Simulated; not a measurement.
# CaSe/CaS: short-period superlattices, part 3 of 5

Wanted: band edges and complex bands along the stacking of CaSe/CaS. The crystals are CaSe rock salt(001) and CaS rock salt(001), on a common net of side 4.126 Å (-2.1 % and +2.2 % against typed lattice constants near PBE's). Layer spacings come from each crystal relaxed along the normal on that net, and the joins take the mean spacing. The stacks are then relaxed. The first steps treat the bulk crystals alone. PBEsol has lattice constants of its own, so the true strain differs.

PBEsol DFT, plane waves, PAW files (the session's first sound run).

So far, gap on path (eV): step 3 (the bulk crystal and its band edges, strain -0.021, crystal CaSe rock salt(001)) 1.85; step 5 (the bulk crystal and its band edges, strain 0.0219, crystal CaS rock salt(001)) 2.26.

## 7. Band edges of the superlattice, atomic layers of each crystal 2×2, k-mesh 6×6×2

The band edges of this cell are searched, off the mesh as well. The next step's energy window follows from its gap.

File input.yaml:

```yaml
crystal:
  lattice:
    - [4.126, 0.0, 0.0]
    - [0.0, 4.126, 0.0]
    - [0.0, 0.0, 11.4482902618]
  atoms:
    - { symbol: Se, position: [0.0, 0.0, 0.0017223271] }
    - { symbol: Ca, position: [0.5, 0.5, -0.0023776146] }
    - { symbol: Se, position: [0.5, 0.5, 0.2550440455] }
    - { symbol: Ca, position: [0.0, 0.0, 0.2591439872] }
    - { symbol: S, position: [0.0, 0.0, 0.5054888171] }
    - { symbol: Ca, position: [0.5, 0.5, 0.5087400516] }
    - { symbol: S, position: [0.5, 0.5, 0.7512775555] }
    - { symbol: Ca, position: [0.0, 0.0, 0.748026321] }
kpoints:
  mp_grid: { grid: [6, 6, 2] }
  band_path: { path: [VBM, CBM], npoints: 24 }
scf:
  occupations: { method: fixed }
  max_iter: 120
hamiltonian:
  xc: pbesol
output:
  eigenvalues: true
  write_potential: true
  write_density: true
  volumetric_format: npy
  elf: true
```

Command:

```bash
$ dft run input.yaml --threads 8 --pin off --max-ram 20480MiB --backend cpu --events-out ev --progress --plain --runs-dir out
```

Numbers of over 12 decimals in the logs are rounded to 6 here.

Log:

```text
[...]
Crystal: 8 atoms, lattice volume = 194.894 Å³
Basis set: ecut = 420 eV, 3815 PW (Γ)
Bands: 51, of which v1, the nominal top of the filled ones, is band 42 counted from 1 (41 counted from 0)
Symmetry: 16 space group operations
[...]
k-points: 20 of 72
[...]
SCF iter   1: F=—  HF=-19810.086558 eV  |F-HF|=—  |Δ(HF+E_count)|=         —  Δρ=3.63e-3  dr2=4.27e-2  ethr=1.77e-3  ⟨swp⟩=5.0  Hψ=3797  notcnv=0  defer=126
[...]
SCF iter   7: F=-19810.073704 eV  HF=-19810.073704 eV  |F-HF|=9.46e-10  |Δ(HF+E_count)|=   2.18e-7  Δρ=3.23e-6  dr2=2.87e-8  ethr=1.19e-10  ⟨swp⟩=20.4  Hψ=5849  notcnv=0
SCF 1 converged in 7 iterations: F = -19810.073704 eV  dr2 = 2.87e-8
[...]
SCF converged after 7 iterations
Free energy (F): -19810.073704 eV
[...]
Internal energy: -19810.073704 eV  (E = F + TS)
E sigma→0 (E₀):  -19810.073704 eV
Fermi energy:    6.580269 eV
[...]
--- Band table (eV; the first three rows and the last of 20) ---
  k-point 0: bands = [... 38 lower, 5.9645, 6.5204, 6.5803, 6.5803, 8.5746, 9.3424, 9.3492, 10.0511, ... 5 higher]
  k-point 1: bands = [... 38 lower, 6.1550, 6.1550, 6.4539, 6.4539, 8.7603, 8.7993, 10.0000, 10.1633, ... 5 higher]
  k-point 2: bands = [... 38 lower, 5.7484, 5.8031, 6.2776, 6.3070, 9.2428, 9.8830, 9.8900, 10.3829, ... 5 higher]
  k-point 19: bands = [... 38 lower, 5.2850, 5.2850, 5.3240, 5.3240, 9.3996, 9.3996, 9.5019, 9.5019, ... 5 higher]
```

Elapsed: 7.9 s, on 8 threads of Intel Xeon Platinum 8375C at 2.90GHz (Ice Lake), shared host; peak memory 0.82 GiB; 56 s of CPU time.

This step gave:

```yaml
gap_on_the_k_mesh: 1.994 eV
gap_on_path: 1.994 eV, by band count; negative where bands overlap
```

Levels at VBM (eV): -2.48, -2.19, -2.18, -1.09, -1.09, -0.77, -0.77, -0.62, -0.62, -0.06, 0.00, 0.00, 1.99, 2.76, 2.77, 3.47, 3.75, 3.75, 3.90, 4.37, 4.43.

ELF in the ca plane at fractional y = 0.000, with atoms of Se and Ca and S within 0.2 Å of it. It is the smooth field of the valence electrons, not physical close to the nuclei.

Ten even steps from '0' (0.02) to '9' (0.85), each cell a mean:
```
36983189998239962698239999715985
89983048985038999998216998305898
99862002320026899986101332003789
76520000000002567652000000001467
22100000000000112110000000000112
11000000000000000000000000000001
54310000000001344431000000000245
88741000000014788874100010002688
99972025762027999997203675104899
68983179997139986898228999505997
15983289999239930498249999715983
```
Columns run along c (11.4 Å), rows up along a (4.1 Å). Atoms in or near the plane, at fractional coordinates: Se at (0.00, 0.00), Ca at (0.26, 0.00), S at (0.51, 0.00), Ca at (0.75, 0.00).

Electrostatic potential energy in the ca plane at fractional y = 0.000, with atoms of Se and Ca and S within 0.2 Å of it. With pseudopotentials it is smooth inside the atoms' cores, unlike the true potential.

Ten even steps from '0' (-48 eV) to '9' (11 eV), each cell a mean:
```
87689851004898533369973001689867
66899975347899854589986435799976
88999988788999998999998878999998
99999999999999999999999999999999
99999999999999999999999999999999
99999999999999999999999999999999
99999999999999999999999999999999
99999998889999999999999889999999
67899986668999976799997667899987
76799862125899633379985113789866
87689840004898534358972000589768
```
Columns run along c (11.4 Å; values clipped at the 3rd and 97th percentile), rows up along a (4.1 Å). Atoms in or near the plane, at fractional coordinates: Se at (0.00, 0.00), Ca at (0.26, 0.00), S at (0.51, 0.00), Ca at (0.75, 0.00).

Valence density in the ca plane at fractional y = 0.000, with atoms of Se and Ca and S within 0.2 Å of it. It is the smooth field of the valence electrons, not physical close to the nuclei.

Ten steps, logarithmic in the rise over the least value, from '_' (0 e/Å³) to '@' (34 e/Å³), each cell a mean:
```
%%**--..__..--++**++--..__..::::::::::..__..==++**++::__....==##
==--::..____..--==--..____..::::::::::..____::--==--..____..::--
......________......________..........________....__________....
________________________________________________________________
________________________________________________________________
________________________________________________________________
________________________________________________________________
....__________________________......__________________________..
::::..________::::::..______..::::::..______..::::..______....::
**++::..____::==++==::____..::::::::::..__..--++++==::____..--++
@@##--..__..--++****==..__..::::__::::..__..==****++--__..::==%%
```
Columns run along c (11.4 Å), rows up along a (4.1 Å). Atoms in or near the plane, at fractional coordinates: Se at (0.00, 0.00), Ca at (0.26, 0.00), S at (0.51, 0.00), Ca at (0.75, 0.00).

The searched edges give 1.99 eV, as on the mesh.

## 8. Minibands and complex bands along the stacking, atomic layers of each crystal 2×2, k-mesh 6×6×2

This step: PBEsol DFT, plane waves, PAW files; complex bands by layer matching along the plane's normal.

The whole cell is now the period, so open channels are minibands and Im kz is the decay through the stack.

Edit input.yaml of step 7 so:

```diff
@@ -16,3 +16,2 @@
   mp_grid: { grid: [6, 6, 2] }
-  band_path: { path: [VBM, CBM], npoints: 24 }
 scf:
@@ -24,5 +23,6 @@
   eigenvalues: true
-  write_potential: true
-  write_density: true
-  volumetric_format: npy
-  elf: true
+  transmission:
+    leads: [[0, 0]]
+    kpoints: [[0.0, 0.0], [0.5, 0.0]]
+    e_range: [-1.5, 3.49]
+    de: 0.07
```

Log:

```text
[...]
Crystal: 8 atoms, lattice volume = 194.894 Å³
Basis set: ecut = 420 eV, 3815 PW (Γ)
Bands: 51, of which v1, the nominal top of the filled ones, is band 42 counted from 1 (41 counted from 0)
Symmetry: 16 space group operations
[...]
k-points: 20 of 72
[...]
SCF iter   1: F=—  HF=-19810.086558 eV  |F-HF|=—  |Δ(HF+E_count)|=         —  Δρ=3.63e-3  dr2=4.27e-2  ethr=1.77e-3  ⟨swp⟩=5.0  Hψ=3797  notcnv=0  defer=126
[...]
SCF iter   7: F=-19810.073704 eV  HF=-19810.073704 eV  |F-HF|=9.46e-10  |Δ(HF+E_count)|=   2.18e-7  Δρ=3.23e-6  dr2=2.87e-8  ethr=1.19e-10  ⟨swp⟩=20.4  Hψ=5849  notcnv=0
SCF 1 converged in 7 iterations: F = -19810.073704 eV  dr2 = 2.87e-8
[...]
transmission: 17 of 34 steps passed
transmission: 34 of 34 steps passed
SCF converged after 7 iterations
Free energy (F): -19810.073704 eV
[...]
Internal energy: -19810.073704 eV  (E = F + TS)
E sigma→0 (E₀):  -19810.073704 eV
Fermi energy:    6.580269 eV
[...]
--- Band table (eV; the first three rows and the last of 20) ---
  k-point 0: bands = [... 38 lower, 5.9645, 6.5204, 6.5803, 6.5803, 8.5746, 9.3424, 9.3492, 10.0511, ... 5 higher]
  k-point 1: bands = [... 38 lower, 6.1550, 6.1550, 6.4539, 6.4539, 8.7603, 8.7993, 10.0000, 10.1633, ... 5 higher]
  k-point 2: bands = [... 38 lower, 5.7484, 5.8031, 6.2776, 6.3070, 9.2428, 9.8830, 9.8900, 10.3829, ... 5 higher]
  k-point 19: bands = [... 38 lower, 5.2850, 5.2850, 5.3240, 5.3240, 9.3996, 9.3996, 9.5019, 9.5019, ... 5 higher]
--- Transmission ---
  basis      : 145 plane waves across, 17 finite elements along
  points     : 2, as listed
  energies   : 72 from -1.500000 to 3.470000 eV about the Fermi level, 0.070000 eV apart; the leads are filled to 0.997154 eV, and channels, transmission and decay are at 1.020000 eV
  crystal 0  : Se2Ca4S2, at the sites [0, 0], period 11.4483 Å: whole cells are its period
    offset         : up to 0.0000 Å between an atom of the period and one for which it stands
    channels       : 0.000000e0 a spin
    conductance    : none, the energies end too early or step too widely for 300 K: set another output.transmission.e_range or a lower de, or, where they end at an eighth of basis.ecutwfc, a higher one
    slowest decay  : 0.1897 /Å at (0.0000, 0.0000)
```

Wall time 8.3 s (8 threads); peak memory 1.1 GiB; 54 s of CPU time.

This step gave:

* decay constant at the filling level, zone centre: 0.1897 Å⁻¹
* decay constant at the filling level, slowest listed point: 0.1897 Å⁻¹

Lower lead, k parallel (0, 0); values up to 1.5 1/Å, a degenerate pair printed once or twice; energies at which all values exceed this have no row. Im kz of the slowest decaying states against energy, zero at the highest filled level on the SCF mesh:

| energy (eV) | decay 1 (Å⁻¹) | decay 2 (Å⁻¹) | decay 3 (Å⁻¹) | decay 4 (Å⁻¹) |
| --- | --- | --- | --- | --- |
| -1.50 | 0.420 | 0.713 | 1.05 | 1.26 |
| -1.29 | 0.436 | 0.634 | 1.02 | 1.24 |
| -1.08 | 0.0237 | 0.448 | 0.761 | 0.990 |
| -0.87 | 0.0564 | 0.457 | 0.822 | 0.958 |
| -0.73 | 0.0645 | 0.462 | 0.845 | 0.936 |
| -0.52 | 0.468 | 0.869 | 0.902 | 1.15 |
| -0.31 | 0.101 | 0.472 | 0.866 | 0.884 |
| -0.10 | 0.475 | 0.828 | 0.895 | 1.09 |
| -0.03 | 0.0392 | 0.475 | 0.815 | 0.897 |
| 0.11 | 0.0909 | 0.171 | 0.476 | 0.788 |
| 0.32 | 0.130 | 0.262 | 0.477 | 0.746 |
| 0.46 | 0.148 | 0.297 | 0.476 | 0.716 |
| 0.67 | 0.168 | 0.332 | 0.475 | 0.668 |
| 0.88 | 0.182 | 0.353 | 0.473 | 0.615 |
| 1.09 | 0.193 | 0.366 | 0.470 | 0.557 |
| 1.30 | 0.200 | 0.373 | 0.466 | 0.491 |
| 1.51 | 0.204 | 0.374 | 0.412 | 0.461 |
| 1.65 | 0.205 | 0.349 | 0.373 | 0.457 |
| 1.86 | 0.205 | 0.220 | 0.367 | 0.451 |
| 2.07 | 0.203 | 0.358 | 0.444 | 0.752 |
| 2.28 | 0.198 | 0.345 | 0.436 | 0.709 |
| 2.49 | 0.191 | 0.328 | 0.427 | 0.662 |
| 2.70 | 0.180 | 0.307 | 0.418 | 0.612 |
| 2.84 | 0.171 | 0.291 | 0.411 | 0.575 |
| 3.05 | 0.151 | 0.261 | 0.399 | 0.515 |
| 3.26 | 0.117 | 0.223 | 0.387 | 0.448 |
| 3.47 | 0.00802 | 0.0303 | 0.172 | 0.372 |

Lower lead, k parallel (0, 0). The Re kz of states that move upwards by energy, zero at the highest filled level on the SCF mesh:

| energy (eV) | channel 1 (Å⁻¹) | channel 2 (Å⁻¹) | channel 3 (Å⁻¹) |
| --- | --- | --- | --- |
| -1.50 | 0.186 | - | - |
| -1.36 | 0.218 | - | - |
| -1.22 | 0.252 | - | - |
| -1.08 | 0.178 | 0.178 | - |
| -0.94 | - | - | - |
| -0.80 | -0.231 | -0.0906 | -0.0906 |
| -0.66 | -0.200 | - | - |
| -0.59 | -0.185 | 0.0604 | 0.0604 |
| -0.45 | -0.154 | 0.212 | 0.212 |
| -0.31 | -0.120 | - | - |
| -0.17 | -0.0773 | - | - |
| -0.03 | -0.0991 | -0.0991 | - |
| 0.11 | - | - | - |
| 0.25 | - | - | - |
| 0.39 | - | - | - |
| 0.53 | - | - | - |
| 0.67 | - | - | - |
| 0.81 | - | - | - |
| 0.95 | - | - | - |
| 1.02 | - | - | - |
| 1.16 | - | - | - |
| 1.30 | - | - | - |
| 1.44 | - | - | - |
| 1.58 | - | - | - |
| 1.72 | - | - | - |
| 1.86 | - | - | - |
| 2.00 | 0.0456 | - | - |
| 2.14 | 0.233 | - | - |
| 2.28 | -0.225 | - | - |
| 2.42 | -0.150 | - | - |
| 2.56 | -0.0849 | - | - |
| 2.63 | -0.0549 | - | - |
| 2.77 | 0.00117 | - | - |
| 2.91 | 0.0555 | - | - |
| 3.05 | 0.108 | - | - |
| 3.19 | 0.160 | - | - |
| 3.33 | 0.216 | - | - |
| 3.47 | - | - | - |

Lower lead, k parallel (0.5, 0); values up to 1.5 1/Å, a degenerate pair printed once or twice; energies at which all values exceed this have no row. Im kz of the slowest decaying states against energy, zero at the highest filled level on the SCF mesh:

| energy (eV) | decay 1 (Å⁻¹) | decay 2 (Å⁻¹) | decay 3 (Å⁻¹) | decay 4 (Å⁻¹) |
| --- | --- | --- | --- | --- |
| -1.50 | 0.459 | 0.614 | - | - |
| -1.29 | 0.155 | 0.347 | 0.501 | - |
| -1.08 | 0.242 | 0.416 | 1.48 | - |
| -0.87 | 0.417 | 0.488 | 0.517 | 1.46 |
| -0.73 | 0.444 | 0.530 | 0.540 | 1.44 |
| -0.52 | 0.508 | 0.588 | 1.42 | - |
| -0.31 | 0.523 | 0.617 | 1.40 | - |
| -0.10 | 0.532 | 0.636 | 1.38 | - |
| -0.03 | 0.534 | 0.641 | 1.37 | - |
| 0.11 | 0.538 | 0.649 | 1.36 | - |
| 0.32 | 0.542 | 0.657 | 1.33 | - |
| 0.46 | 0.543 | 0.660 | 1.32 | - |
| 0.67 | 0.543 | 0.661 | 1.29 | - |
| 0.88 | 0.541 | 0.661 | 1.27 | - |
| 1.09 | 0.537 | 0.657 | 1.24 | - |
| 1.30 | 0.532 | 0.652 | 1.22 | - |
| 1.51 | 0.525 | 0.645 | 1.19 | - |
| 1.65 | 0.520 | 0.639 | 1.17 | - |
| 1.86 | 0.511 | 0.629 | 1.14 | - |
| 2.07 | 0.500 | 0.617 | 1.12 | - |
| 2.28 | 0.488 | 0.604 | 1.09 | - |
| 2.49 | 0.473 | 0.588 | 1.06 | - |
| 2.70 | 0.457 | 0.571 | 1.03 | - |
| 2.84 | 0.445 | 0.559 | 1.01 | - |
| 3.05 | 0.425 | 0.539 | 0.973 | - |
| 3.26 | 0.402 | 0.516 | 0.939 | - |
| 3.47 | 0.376 | 0.491 | 0.903 | - |

At the listed wavevectors the last open channel is at -0.03 eV and the next at +2.00 eV on the grid. At +1.02 eV, the grid energy nearest the filling level (the middle of the gap on the SCF mesh), the slowest state at the listed wavevectors decays with κ = 0.190 Å⁻¹, its amplitude falling by e over 5.3 Å.

## 9. Relaxing the interfaces, stack CaSe 4 / CaS 2, atomic layers of each crystal 4×2

This step: PBEsol DFT, plane waves, PAW files.

System of this step: CaSe (4) / CaS (2). The cell holds 12 atoms: 4 Se, 6 Ca and 2 S. Its edges and angles: a = 4.126 Å, b = 4.126 Å, c = 17.327 Å, α = 90.0°, β = 90.0°, γ = 90.0°. Regions: 0: CaSe, 8 atoms (4 Se and 4 Ca); 1: CaS, 4 atoms (2 S and 2 Ca). The structure's axis is c.

The stack is relaxed at a fixed cell, since the spacings at the joins were only estimated. The total length stays as laid.

File input.yaml:

```yaml
crystal:
  lattice:
    - [4.126, 0.0, 0.0]
    - [0.0, 4.126, 0.0]
    - [0.0, 0.0, 17.3273621887]
  atoms:
    - { symbol: Se, position: [0.0, 0.0, 0.0] }
    - { symbol: Ca, position: [0.5, 0.5, 0.0] }
    - { symbol: Se, position: [0.5, 0.5, 0.1696470548] }
    - { symbol: Ca, position: [0.0, 0.0, 0.1696470548] }
    - { symbol: Se, position: [0.0, 0.0, 0.3392941097] }
    - { symbol: Ca, position: [0.5, 0.5, 0.3392941097] }
    - { symbol: Se, position: [0.5, 0.5, 0.5089411645] }
    - { symbol: Ca, position: [0.0, 0.0, 0.5089411645] }
    - { symbol: S, position: [0.0, 0.0, 0.6741176371] }
    - { symbol: Ca, position: [0.5, 0.5, 0.6741176371] }
    - { symbol: S, position: [0.5, 0.5, 0.8348235274] }
    - { symbol: Ca, position: [0.0, 0.0, 0.8348235274] }
kpoints:
  mp_grid: { grid: [6, 6, 2] }
scf:
  occupations: { method: fixed }
  max_iter: 120
hamiltonian:
  xc: pbesol
output:
  eigenvalues: false
  forces: true
relax:
  f_tol: 0.02
  max_steps: 40
```

Log:

```text
[...]
Crystal: 12 atoms, lattice volume = 294.979 Å³
Basis set: ecut = 420 eV, 5745 PW (Γ), exchange–correlation on 60×60×240 points (8 copies of the dense FFT grid, shifted against one another)
Bands: 82, of which v1, the nominal top of the filled ones, is band 68 counted from 1 (67 counted from 0)
Symmetry: 16 space group operations
[...]
k-points: 20 of 72
[...]
SCF iter   1: F=—  HF=-34254.150084 eV  |F-HF|=—  |Δ(HF+E_count)|=         —  Δρ=3.40e-3  dr2=5.51e-2  ethr=1.77e-3  ⟨swp⟩=5.2  Hψ=5559  notcnv=0  defer=214
[...]
SCF iter   6: F=-34254.133883 eV  HF=-34254.133883 eV  |F-HF|=2.27e-7  |Δ(HF+E_count)|=   2.97e-6  Δρ=1.22e-5  dr2=4.32e-7  ethr=3.56e-9  ⟨swp⟩=1.3  Hψ=4699  notcnv=0
SCF 1 converged in 6 iterations: F = -34254.133883 eV  dr2 = 4.32e-7
[...]
relax step   1: F+E_penalty+E_count = -34254.13388281 eV  Δ(F+E_penalty+E_count) = +0.000e0 eV  max|allowed force component| = 2.240e-1 eV/Å  Δτ_max = 0.0000 Å  (6 SCF iters, dr2 threshold 1.00e-5 eV, accepted)
[...]
SCF iter   6: F=-34254.112792 eV  HF=-34254.112792 eV  |F-HF|=9.61e-8  |Δ(HF+E_count)|=   8.69e-7  Δρ=1.20e-5  dr2=5.78e-7  ethr=2.31e-9  ⟨swp⟩=4.0  Hψ=5693  notcnv=0
SCF 2 converged in 6 iterations: F = -34254.112792 eV  dr2 = 5.78e-7
[...]
relax step   2: F+E_penalty+E_count = -34254.11279164 eV  Δ(F+E_penalty+E_count) = +2.109e-2 eV  max|allowed force component| = 3.539e-1 eV/Å  Δτ_max = 0.0659 Å  (6 SCF iters, dr2 threshold 3.14e-6 eV, rejected (line search))
SCF iter   1: F=—  HF=-34254.156720 eV  |F-HF|=—  |Δ(HF+E_count)|=         —  Δρ=2.33e-3  dr2=2.66e-2  ethr=2.42e-4  ⟨swp⟩=6.0  Hψ=3387  notcnv=0  defer=228
[...]
SCF iter   7: F=-34254.149028 eV  HF=-34254.149028 eV  |F-HF|=3.41e-9  |Δ(HF+E_count)|=   3.27e-8  Δρ=2.05e-6  dr2=1.34e-8  ethr=7.35e-11  ⟨swp⟩=4.0  Hψ=5251  notcnv=0
SCF 3 converged in 7 iterations: F = -34254.149028 eV  dr2 = 1.34e-8
relax step   3: F+E_penalty+E_count = -34254.14902844 eV  Δ(F+E_penalty+E_count) = -1.515e-2 eV  max|allowed force component| = 2.448e-2 eV/Å  Δτ_max = 0.0284 Å  (7 SCF iters, accepted)
SCF iter   1: F=—  HF=-34254.149724 eV  |F-HF|=—  |Δ(HF+E_count)|=         —  Δρ=5.97e-4  dr2=2.26e-3  ethr=5.21e-6  ⟨swp⟩=5.0  Hψ=2994  notcnv=0  defer=236
[...]
SCF iter   5: F=-34254.149449 eV  HF=-34254.149449 eV  |F-HF|=3.70e-8  |Δ(HF+E_count)|=   2.20e-8  Δρ=2.27e-6  dr2=1.73e-8  ethr=7.35e-11  ⟨swp⟩=4.0  Hψ=5799  notcnv=0
SCF 4 converged in 5 iterations: F = -34254.149449 eV  dr2 = 1.73e-8
relax step   4: F+E_penalty+E_count = -34254.14944929 eV  Δ(F+E_penalty+E_count) = -4.208e-4 eV  max|allowed force component| = 2.690e-3 eV/Å  Δτ_max = 0.0054 Å  (5 SCF iters, accepted)
SCF converged after 5 iterations
Free energy (F): -34254.149449 eV
[...]
Internal energy: -34254.149449 eV  (E = F + TS)
E sigma→0 (E₀):  -34254.149449 eV
Fermi energy:    6.875175 eV
[...]
--- Forces (eV/Å), atoms counted from 1 ---
  atom   1  Se     0.00000000     0.00000000    -0.00229695
  atom   2  Ca     0.00000000     0.00000000    -0.00084147
  atom   3  Se     0.00000000     0.00000000     0.00073147
  atom   4  Ca     0.00000000     0.00000000     0.00269044
  atom   5  Se     0.00000000     0.00000000    -0.00073147
  atom   6  Ca     0.00000000     0.00000000    -0.00269044
  atom   7  Se     0.00000000     0.00000000     0.00229695
  atom   8  Ca     0.00000000     0.00000000     0.00084147
  atom   9  S      0.00000000     0.00000000     0.00069778
  atom  10  Ca     0.00000000     0.00000000     0.00105424
  atom  11  S      0.00000000     0.00000000    -0.00069778
  atom  12  Ca     0.00000000     0.00000000    -0.00105424
  max |Σ_I F_I| component: 6.51e-19 eV/Å
--- Relaxed structure (4 steps of the walk, 3 accepted, 0 SCFs on fresh bases) ---
  F+E_penalty+E_count = -34254.14944929 eV   max|allowed force component| = 2.690e-3 eV/Å
  atoms:
    - { symbol: Se, position: [0, 0, 0.000885524] }
    - { symbol: Ca, position: [0.5, 0.5, -0.00138526] }
    - { symbol: Se, position: [0.5, 0.5, 0.169196] }
    - { symbol: Ca, position: [0, 0, 0.170129] }
    - { symbol: Se, position: [0, 0, 0.339745] }
    - { symbol: Ca, position: [0.5, 0.5, 0.338813] }
    - { symbol: Se, position: [0.5, 0.5, 0.508056] }
    - { symbol: Ca, position: [0, 0, 0.510326] }
    - { symbol: S, position: [0, 0, 0.673217] }
    - { symbol: Ca, position: [0.5, 0.5, 0.675427] }
    - { symbol: S, position: [0.5, 0.5, 0.835724] }
    - { symbol: Ca, position: [0, 0, 0.833514] }
[...]
```

The job ended after 9.6 s (8 threads; peak memory 1.4 GiB; 70 s of CPU time).

The steps of the relaxation:

| step | energy less that of the first step (eV) | largest force component (eV/Å) |
| --- | --- | --- |
| 1 | 0.0000 | 0.2240 |
| 2 | 0.0211 | 0.3539 |
| 3 | -0.0151 | 0.0245 |
| 4 | -0.0156 | 0.0027 |

Relaxation step 2 was tried and not accepted.

The run keeps the 16 symmetry operations that it works with, so distortions that break them were not tested.

The atoms that moved most (Å):

| atom | dx | dy | dz | length |
| --- | --- | --- | --- | --- |
| Ca2 | 0.000 | 0.000 | -0.024 | 0.024 |
| Ca8 | 0.000 | 0.000 | 0.024 | 0.024 |
| Ca12 | 0.000 | 0.000 | -0.023 | 0.023 |
| Ca10 | 0.000 | 0.000 | 0.023 | 0.023 |
| S9 | 0.000 | 0.000 | -0.016 | 0.016 |
| S11 | 0.000 | 0.000 | 0.016 | 0.016 |
| Se1 | 0.000 | 0.000 | 0.015 | 0.015 |
| Se7 | 0.000 | 0.000 | -0.015 | 0.015 |

The relaxed structure:

```cif
data_structure
_symmetry_space_group_name_H-M 'P 1'
_symmetry_Int_Tables_number 1
_cell_length_a 4.1260
_cell_length_b 4.1260
_cell_length_c 17.3274
_cell_angle_alpha 90.000
_cell_angle_beta 90.000
_cell_angle_gamma 90.000
_cell_volume 294.98
loop_
_atom_site_label
_atom_site_type_symbol
_atom_site_fract_x
_atom_site_fract_y
_atom_site_fract_z
_atom_site_occupancy
Se1 Se 0.00000 0.00000 0.00089 1
Ca2 Ca 0.50000 0.50000 0.99861 1
Se3 Se 0.50000 0.50000 0.16920 1
Ca4 Ca 0.00000 0.00000 0.17013 1
Se5 Se 0.00000 0.00000 0.33975 1
Ca6 Ca 0.50000 0.50000 0.33881 1
Se7 Se 0.50000 0.50000 0.50806 1
Ca8 Ca 0.00000 0.00000 0.51033 1
S9 S 0.00000 0.00000 0.67322 1
Ca10 Ca 0.50000 0.50000 0.67543 1
S11 S 0.50000 0.50000 0.83572 1
Ca12 Ca 0.00000 0.00000 0.83351 1
```

Numbers from this step:

* free energy: -34254.1494 eV
* Fermi energy: 6.875 eV

The largest force component on a free atom ends at 0.0027 eV/Å.

(Continued in part 4 of 5.)

[Logs are printed without paths, hosts, clocks, repeated set-up lines and the standing remarks that a program may print on its own settings, such as how far it seeks lower states.]

[Hosts, paths, dates, database ids (printed as entryN), source tags and the programs' standing remarks are cut or masked in the printed files.]
